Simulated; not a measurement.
# Quasiparticle gap of MoTe2/MoTe2/MoTe2 (multilayer of trigonal-prismatic sheets)

Wanted: the gap of MoTe2/MoTe2/MoTe2 (multilayer of trigonal-prismatic sheets) with a many-body correction, and the time that it takes.

Main program and level: unnamed code; PBEsol, then G0W0 on it, plane waves, PAW.

Report form: the programs' logs are mostly left out.

### Step 1. Starting point

The cell holds 9 atoms: 3 Mo and 6 Te. Its edges and angles: a = 3.550 Å, b = 3.550 Å, c = 62.100 Å, α = 90.0°, β = 90.0°, γ = 120.0°. Regions: layer 1 (MoTe2), 3 atoms (1 Mo and 2 Te); layer 2 (MoTe2), 3 atoms (1 Mo and 2 Te); layer 3 (MoTe2), 3 atoms (1 Mo and 2 Te). Vacuum lies along c.

Structure file:

```cif
data_structure
_symmetry_space_group_name_H-M 'P 1'
_symmetry_Int_Tables_number 1
_cell_length_a 3.5500
_cell_length_b 3.5500
_cell_length_c 62.1000
_cell_angle_alpha 90.000
_cell_angle_beta 90.000
_cell_angle_gamma 120.000
_cell_volume 677.76
loop_
_atom_site_label
_atom_site_type_symbol
_atom_site_fract_x
_atom_site_fract_y
_atom_site_fract_z
_atom_site_occupancy
Mo1 Mo 0.33333 0.66667 0.38857 1
Te2 Te 0.66667 0.33333 0.41771 1
Te3 Te 0.66667 0.33333 0.35942 1
Mo4 Mo 0.66667 0.33333 0.50000 1
Te5 Te 0.33333 0.66667 0.52915 1
Te6 Te 0.33333 0.66667 0.47085 1
Mo7 Mo 0.33333 0.66667 0.61143 1
Te8 Te 0.66667 0.33333 0.64058 1
Te9 Te 0.66667 0.33333 0.58229 1
```

The start is a generated structure, not a measured one. At the settings of the band run the largest force is still 0.12 eV/Å. Spin-orbit coupling is left out unless a step names it. The default PAW set here is soft_2. Its files were made with PBE. The Coulomb interaction is cut off across the vacuum.

### Step 2. Relaxation

The structure is relaxed first.

This step: DFT, PBEsol-D3(BJ), plane waves, PAW.

The input, input.yaml:

```yaml
crystal:
  lattice:
    - [3.55, 0.0, 0.0]
    - [-1.775, 3.0743901834, 0.0]
    - [0.0, 0.0, 62.1]
  atoms:
    - { symbol: Mo, position: [0.3333333333, 0.6666666667, 0.3885668277] }
    - { symbol: Te, position: [0.6666666667, 0.3333333333, 0.4177133656] }
    - { symbol: Te, position: [0.6666666667, 0.3333333333, 0.3594202899] }
    - { symbol: Mo, position: [0.6666666667, 0.3333333333, 0.5] }
    - { symbol: Te, position: [0.3333333333, 0.6666666667, 0.5291465378] }
    - { symbol: Te, position: [0.3333333333, 0.6666666667, 0.4708534622] }
    - { symbol: Mo, position: [0.3333333333, 0.6666666667, 0.6114331723] }
    - { symbol: Te, position: [0.6666666667, 0.3333333333, 0.6405797101] }
    - { symbol: Te, position: [0.6666666667, 0.3333333333, 0.5822866344] }
  periodic: [true, true, false]
kpoints:
  mp_grid: { grid: [9, 9, 1] }
hamiltonian:
  xc: pbesol
  dispersion: d3bj
scf:
  occupations: { method: fermi_dirac, width: 0.02 }
relax:
  f_tol: 0.01
  max_steps: 100
  cell: {}
output:
  write_density: true
  write_potential: true
  elf: true
  volumetric_format: npy
```

Launch:

```
dft run input.yaml --threads 3 --pin off --max-ram 92160MiB --backend cuda --events-out ev --progress --plain --runs-dir out --devices 1 --max-vram 13GiB
```

Run time: 25 s. Hardware: 1 × NVIDIA H100 80GB HBM3 (shared by 6 runs) with 3 threads of AMD EPYC 7R13 (Zen 3), shared host; peak memory 1.1 GiB.

Step by step:

| step | energy less that of the first step (eV) | largest force component (eV/Å) | volume (Å³) |
| --- | --- | --- | --- |
| 1 | 0.0000 | 0.5071 | 677.76 |
| 2 | -0.1573 | 0.8909 | 613.32 |
| 3 | -0.3393 | 0.3150 | 632.16 |
| 4 | -0.3545 | 0.0327 | 635.77 |
| 5 | -0.3548 | 0.0031 | 635.48 |
| 6* | -0.3521 | 0.0031 | 635.48 |

Relaxation steps marked * repeat the geometry before them on a plane-wave basis chosen anew for their cell, so energy and pressure can jump there.

The run keeps the 12 symmetry operations that it works with, so distortions that break them were not tested.

| cell as run | before | after | change |
| --- | --- | --- | --- |
| a (Å) | 3.550 | 3.437 | -3.2 % |
| b (Å) | 3.550 | 3.437 | -3.2 % |

The atoms that moved most (Å, along periodic axes as changes of fractional coordinates times the final cell, across vacuum about the mean position):

| atom | dx | dy | dz | length |
| --- | --- | --- | --- | --- |
| Te2 | 0.000 | 0.000 | 0.263 | 0.263 |
| Te9 | 0.000 | 0.000 | -0.263 | 0.263 |
| Mo7 | 0.000 | 0.000 | -0.255 | 0.255 |
| Mo1 | 0.000 | 0.000 | 0.255 | 0.255 |
| Te3 | 0.000 | 0.000 | 0.250 | 0.250 |
| Te8 | 0.000 | 0.000 | -0.250 | 0.250 |

The program's warnings for this run: band table not solved further; xc potential rough in thin density.

### Step 3. Bands along the symmetry lines

Levels along a band path and on the mesh show where this functional puts the band edges.

This step: DFT, PBEsol, plane waves, PAW.

The cell differs from the one that the last finished run ended in (c 62.100 → 57.100 Å).

The input, input.yaml:

```yaml
crystal:
  lattice:
    - [3.4374752561, 0.0, 0.0]
    - [-1.7187376281, 2.9769408967, 0.0]
    - [0.0, 0.0, 57.1]
  atoms:
    - { symbol: Mo, position: [0.3333333333, 0.6666666667, 0.3832689215] }
    - { symbol: Te, position: [0.6666666667, 0.3333333333, 0.4151172609] }
    - { symbol: Te, position: [0.6666666667, 0.3333333333, 0.3514869181] }
    - { symbol: Mo, position: [0.6666666667, 0.3333333333, 0.5] }
    - { symbol: Te, position: [0.3333333333, 0.6666666667, 0.5317733712] }
    - { symbol: Te, position: [0.3333333333, 0.6666666667, 0.4682266288] }
    - { symbol: Mo, position: [0.3333333333, 0.6666666667, 0.6167310785] }
    - { symbol: Te, position: [0.6666666667, 0.3333333333, 0.6485130819] }
    - { symbol: Te, position: [0.6666666667, 0.3333333333, 0.5848827391] }
  periodic: [true, true, false]
kpoints:
  mp_grid: { grid: [6, 6, 1] }
  band_path:
    path:
      - [0, 0, 0]
      - [0.5, 0, 0]
      - [0.3333333333333, 0.3333333333333, 0]
      - [0, 0, 0]
    npoints: 10
hamiltonian:
  xc: pbesol
scf:
  occupations: { method: fermi_dirac, width: 0.02 }
  n_extra_bands: 7
output:
  eigenvalues: true
  forces: true
  stress: true
  write_density: true
  write_potential: true
  elf: true
  volumetric_format: npy
```

Elapsed: 8.1 s, on 1 × NVIDIA H100 80GB HBM3 (shared by 6 runs) with 3 threads; peak memory 1.2 GiB; 9.9 s of CPU time.

Numbers from this step:

```yaml
filled_bands: 69
gap: 0.5305 eV
valence_top_at: k = (0.033, 0.033, 0.000)
conduction_bottom_at: k = (0.200, 0.200, 0.000)
least_direct_gap: 1.092 eV
cell_height: 57.10 Å
thickness_between_outer_atoms: 16.96 Å
ionisation_potential_top_face: 4.555 eV
electron_affinity_top_face: 4.024 eV
```

Over mesh and path the gap is 0.530 eV, from k = (0.033, 0.033, 0.000) to k = (0.200, 0.200, 0.000). The least direct gap found is 1.092 eV, at k = (0.333, 0.333, 0.000). The program's warnings for this run: xc potential rough in thin density.

Electronic bands along the path, in eV, zero at the top of the highest nominally filled band:

| point | band 66 | band 67 | band 68 | band 69 | band 70 | band 71 | band 72 | band 73 |
| --- | --- | --- | --- | --- | --- | --- | --- | --- |
| Γ | -1.07 | -1.07 | -0.03 | -0.02 | 2.93 | 2.93 | 2.99 | 2.99 |
| halfway | -1.19 | -1.16 | -1.14 | -1.06 | 1.12 | 1.30 | 1.55 | 1.79 |
| M | -1.19 | -0.67 | -0.44 | -0.26 | 1.29 | 1.33 | 1.36 | 1.40 |
| halfway | -1.89 | -0.71 | -0.54 | -0.39 | 1.18 | 1.28 | 1.34 | 1.52 |
| K | -2.05 | -0.54 | -0.39 | -0.22 | 0.87 | 1.00 | 1.00 | 1.02 |
| halfway | -1.15 | -0.96 | -0.83 | -0.76 | 0.65 | 0.93 | 1.29 | 1.56 |
| Γ | -1.07 | -1.07 | -0.03 | -0.02 | 2.93 | 2.93 | 2.99 | 2.99 |

Electrostatic potential energy in the ca plane at fractional y = 0.333, with atoms of Te and Mo within 0.2 Å of it. With pseudopotentials it is smooth inside the atoms' cores, unlike the true potential.

Ten even steps from '0' (-34 eV) to '9' (12 eV), each cell a mean:
```
77777777777777776522235666652223567666665311
77777777777777776248733666524873467766664000
77777777777777765289962566528996267777662000
77777777777777765279943666527995367776663000
77777777777777776324324666532432567766665100
77777777777777776643355555554335667665555544
77777777777777777666666544566666676653345666
77777777777777777766665434566666776653245666
77777777777777777665566545565556677654456655
```
Columns run along c (16.0 Å, from fractional 0.23 to 0.51 of the cell; values clipped at the 3rd and 97th percentile), rows up along a (3.4 Å). Atoms in or near the plane, at fractional coordinates: Te at (0.42, 0.67), Te at (0.35, 0.67), Mo at (0.50, 0.67).

Valence density in the ca plane at fractional y = 0.333, with atoms of Te and Mo within 0.2 Å of it. It is the smooth field of the valence electrons, not physical close to the nuclei.

Values in units of 1e0 e/Å³, 5 rows by 16 columns, each cell a mean:
```
0.0 0.0 0.0 0.0 0.0 0.1 1.0 2.2 0.3 0.3 2.1 1.2 0.1 0.2 0.4 2.3
0.0 0.0 0.0 0.0 0.0 0.1 3.7 9.4 0.4 0.4 8.8 4.4 0.1 0.1 0.6 5.6
0.0 0.0 0.0 0.0 0.0 0.1 1.1 2.6 0.3 0.3 2.4 1.3 0.1 0.2 0.4 2.5
0.0 0.0 0.0 0.0 0.0 0.0 0.2 0.3 0.3 0.4 0.3 0.2 0.1 0.4 0.4 0.3
0.0 0.0 0.0 0.0 0.0 0.0 0.1 0.3 0.4 0.4 0.3 0.2 0.1 0.4 0.4 0.2
```
Columns run along c (16.0 Å, from fractional 0.23 to 0.51 of the cell), rows up along a (3.4 Å). Atoms in or near the plane, at fractional coordinates: Te at (0.42, 0.67), Te at (0.35, 0.67), Mo at (0.50, 0.67).

### Step 4. The quasiparticle correction

G0W0 replaces the xc potential by a self-energy built once from the orbitals of the start. Levels are corrected in the window of bands that the input names, at points of the mesh.

This step: G0W0 on PBEsol, plane waves, PAW.

input.yaml, the sections that differ from step 3:

```yaml
kpoints:
  mp_grid: { grid: [9, 9, 1] }
scf:
  occupations: { method: fixed }
  convergence: { dr2_threshold: 1.0e-10 }
gw:
  n_empty_bands: 777
  ecut_chi: 70.0
  qp_bands: [v3, c3]
  qp_kpoints: band_edges
  screening: { model: contour_deformation }
# crystal, hamiltonian: as in step 3
# output: removed
```

The job ended after 4.6 min (1 × NVIDIA H100 80GB HBM3 (shared by 6 runs) with 3 threads; peak memory 4.9 GiB; 8.1 min of CPU time).

This step gave:

```yaml
bands_summed: 846
plane_waves_in_the_screening_matrix: 803
q_points_in_the_mesh: 81
g0w0_gap_over_the_corrected_points: 0.9444 eV
k_of_the_valence_top: 0, 0, 0
k_of_the_conduction_bottom: 0.2222, 0.2222, 0
starting_gap_on_the_mesh: 0.6415 eV
z_at_the_valence_top: 0.7343
z_at_the_conduction_bottom: 0.7321
least_direct_g0w0_gap_over_the_corrected_points: 1.317 eV
```

Over 11 of 12 irreducible mesh points the G0W0 gap is 0.944 eV, from k = Γ to k = (0.222, 0.222, 0.000). The PBEsol gap of this run on the mesh is 0.641 eV. The two states that bound the G0W0 gap lie that far apart at the start, so the correction of the gap is 0.944 − 0.641 = +0.303 eV. The start of this run differs from the step before in mesh (6×6×1 and 9×9×1). The program's warnings for this run: eigensolver not converged.

Labels follow the order of the start: v1 is the top filled band, c1 the lowest empty one; levels that stay degenerate share a row, the window can cut a multiplet, doubted levels are not marked in this list, bands outside the window were not corrected, and the list may be a part of the corrected levels. Levels before and after the correction, in eV, zero at the valence-band top of each column:

|  | conduction bottom | valence top |
| --- | --- | --- |
| Kohn-Sham | 0.64 | 0.00 |
| G0W0 | 0.94 | 0.00 |

|  | level | occupation | energy (eV) |
| --- | --- | --- | --- |
| Kohn-Sham | Γ v3 | 2 | -1.051 |
| Kohn-Sham | Γ v2 | 2 | -0.002 |
| Kohn-Sham | Γ v1 | 2 | 0.000 |
| Kohn-Sham | Γ c1-c2 | 0 | 2.950 |
| Kohn-Sham | Γ c3 | 0 | 3.016 |
| Kohn-Sham | (0.222 0.222 0) v3 | 2 | -0.821 |
| Kohn-Sham | (0.222 0.222 0) v2 | 2 | -0.698 |
| Kohn-Sham | (0.222 0.222 0) v1 | 2 | -0.592 |
| Kohn-Sham | (0.222 0.222 0) c1 | 0 | 0.641 |
| Kohn-Sham | (0.222 0.222 0) c2 | 0 | 0.954 |
| Kohn-Sham | (0.222 0.222 0) c3 | 0 | 1.409 |
| G0W0 | Γ v3 | 2 | -0.978 |
| G0W0 | Γ v2 | 2 | -0.159 |
| G0W0 | Γ v1 | 2 | 0.000 |
| G0W0 | Γ c1-c2 | 0 | 3.194 |
| G0W0 | Γ c3 | 0 | 3.249 |
| G0W0 | (0.222 0.222 0) v3 | 2 | -0.839 |
| G0W0 | (0.222 0.222 0) v2 | 2 | -0.724 |
| G0W0 | (0.222 0.222 0) v1 | 2 | -0.609 |
| G0W0 | (0.222 0.222 0) c1 | 0 | 0.944 |
| G0W0 | (0.222 0.222 0) c2 | 0 | 1.272 |
| G0W0 | (0.222 0.222 0) c3 | 0 | 1.735 |

The parts of the quasiparticle energy for the two states that bound the G0W0 gap, in eV on the run's own scale (QP = start + Σx + Σc − Vxc, with Σc at the quasiparticle energy):

| edge | k | band | start | Σx | Σc | Vxc | Z | QP |
| --- | --- | --- | --- | --- | --- | --- | --- | --- |
| valence top | Γ | 69 | −4.579 | −18.499 | 0.391 | −18.334 | 0.734 | −4.354 |
| conduction bottom | (0.222, 0.222, 0.000) | 70 | −3.938 | −13.902 | −3.290 | −17.720 | 0.732 | −3.410 |

### Step 5. Spin-orbit coupling in PBEsol

This run has two-component orbitals with spin-orbit coupling.

This step: DFT, PBEsol with spin-orbit coupling, plane waves, PAW.

input.yaml, the sections that differ from step 4:

```yaml
kpoints:
  mp_grid: { grid: [6, 6, 1] }
  band_path:
    path:
      - [0.0, 0.0, 0.0]
      - [0.5, 0.0, 0.0]
      - [0.3333333333, 0.3333333333, 0.0]
      - [0.0333333333, 0.0333333333, 0.0]
      - [0.2, 0.2, 0.0]
    npoints: 1
scf:
  occupations: { method: fermi_dirac, width: 0.02 }
  n_extra_bands: 14
magnetization:
  noncollinear: true
  spin_orbit: true
output:
  eigenvalues: true
  forces: true
  stress: true
# crystal, hamiltonian: as in step 4
# gw: removed
```

It took 13 s on 1 × NVIDIA H100 80GB HBM3 (shared by 6 runs) with 3 threads; peak memory 1.4 GiB.

Numbers from this step:

- gap: 0.5466 eV
- valence top at: Γ
- conduction bottom at: k = (0.200, 0.200, 0.000)
- least direct gap: 1.017 eV
- cell height: 57.10 Å
- thickness between outer atoms: 16.96 Å
- ionisation potential (top face): 4.550 eV
- electron affinity (top face): 4.004 eV

Over mesh and listed points the gap is 0.547 eV, from k = Γ to k = (0.200, 0.200, 0.000). The least direct gap found is 1.017 eV, at k = (0.333, 0.333, 0.000). PBEsol+SOC against PBEsol: 0.547 − 0.530 = +0.017 eV. Mesh, set of files and cutoff are the same, but the valence top lies at another k point, so this need not be the shift of one pair of states. The spin-orbit run sees mesh and listed points alone, so its gap is an upper bound: the coupling can move an edge off these points, the more so as this crystal has no centre of inversion, and the change over the zone, its sign included where it is small, is not known.

### Step 6. Side by side

Each gap is the least one over the points named; times are wall times on shared hosts, not benchmarks. A G0W0 time includes the run's own self-consistent start. Runs with listed points see these and the mesh alone, so an edge that moves elsewhere is missed. Rows marked * are further runs, not shown as steps, whose inputs differ from the G0W0 step on the same start in the columns given; solver thresholds can differ too.

| level | mesh | files, cutoff | bands summed, screening | points | gap (eV) | valence top | conduction bottom | least direct gap (eV) | time |
| --- | --- | --- | --- | --- | --- | --- | --- | --- | --- |
| PBEsol | 6×6×1 | soft_2 PAW, 420 eV | - | mesh and path | 0.530 | (0.033, 0.033, 0.000) | (0.200, 0.200, 0.000) | 1.092 | 8.1 s |
| PBEsol+SOC | 6×6×1 | soft_2 PAW, 420 eV | - | mesh and listed points | 0.547 | Γ | (0.200, 0.200, 0.000) | 1.017 | 13 s |
| G0W0@PBEsol* | 9×9×1 | soft_2 PAW, 420 eV | 379, 38 eV | 11 of 12 irreducible mesh points | 0.877 | Γ | (0.222, 0.222, 0.000) | 1.269 | 1.7 min |
| G0W0@PBEsol | 9×9×1 | soft_2 PAW, 420 eV | 846, 70 eV | 11 of 12 irreducible mesh points | 0.944 | Γ | (0.222, 0.222, 0.000) | 1.317 | 4.6 min |

### Step 7. Outcome

| Quantity | Value |
| --- | --- |
| PBEsol gap over mesh and path | 0.530 eV, from k = (0.033, 0.033, 0.000) to k = (0.200, 0.200, 0.000) |
| G0W0@PBEsol gap over 11 of 12 irreducible mesh points | 0.944 eV, from k = Γ to k = (0.222, 0.222, 0.000) |
| PBEsol+SOC gap over mesh and listed points | 0.547 eV |
| GW settings | 9×9×1 mesh, 777 empty bands, screening to 70 eV |
| known limits | finite bands, screening cutoff and k mesh; no spin-orbit coupling in G0W0; screening cutoff under 40 eV in some runs |

What this shows: Over 11 of 12 irreducible mesh points the G0W0 gap is 0.944 eV, from k = Γ to k = (0.222, 0.222, 0.000). The PBEsol gap of this run on the mesh is 0.641 eV. The two states that bound the G0W0 gap lie that far apart at the start, so the correction of the gap is 0.944 − 0.641 = +0.303 eV. The valence state moves by −4.354 − (−4.579) = +0.225 eV and the conduction state by −3.410 − (−3.938) = +0.528 eV, on the run's own scale; with 379 bands the edge states move by +0.609 and +0.844 eV, so the split between the edges depends on the bands and cutoff. Over mesh and path, PBEsol puts the valence top at k = (0.033, 0.033, 0.000) and conduction bottom at k = (0.200, 0.200, 0.000), where no G0W0 correction was computed. The G0W0 gap over the whole zone is therefore not known from this run; at its settings it can only be equal to or under the 0.944 eV found, and no correction is carried over from another point. For the start itself the gap is 0.530 eV over mesh and path and 0.641 eV on the mesh of the G0W0 run, in runs that differ in mesh (6×6×1 and 9×9×1). From 379 bands and 38 eV to 846 bands and 70 eV the gap moves by 0.944 − 0.877 = +0.067 eV; bands and screening cutoff rise together, so their parts are not told apart. Two runs can't test a law of convergence, so the limit is not known. PBEsol+SOC against PBEsol: 0.547 − 0.530 = +0.017 eV. Mesh, set of files and cutoff are the same, but the valence top lies at another k point, so this need not be the shift of one pair of states. The spin-orbit run sees mesh and listed points alone, so its gap is an upper bound: the coupling can move an edge off these points, the more so as this crystal has no centre of inversion, and the change over the zone, its sign included where it is small, is not known. What spin-orbit coupling does to the G0W0 levels was not computed, so no sum with the G0W0 gap is formed. For the G0W0 step: the program's warnings for this run: eigensolver not converged. The G0W0 runs are scalar-relativistic. No pair of G0W0 runs that differ in the mesh alone is shown (9×9×1 is a supercell whose nearest images lie 31 Å apart), so the error from the mesh is not known here. G0W0 is shown with one set of atomic data (soft_2 PAW), so the error from the files is not known here. A screening cutoff under 40 eV is crude: G0W0@PBEsol with 379 bands at 38 eV.

[Paths, hosts, dates, memory and timing lines, banners, echoed tables and standing remarks are left out of the program output.]

[Logs are printed without paths, hosts, clocks, repeated set-up lines and the standing remarks that a program may print on its own settings, such as how far it seeks lower states.]

[Runs of the session that timed out or met a known fault of the program may be left out.]

[Cells called generated may have been cut or substituted from an entry of the Crystallography Open Database or the Materials Project.]

[Hosts, paths, dates, database ids (printed as entryN), source tags and the programs' standing remarks are cut or masked in the printed files.]
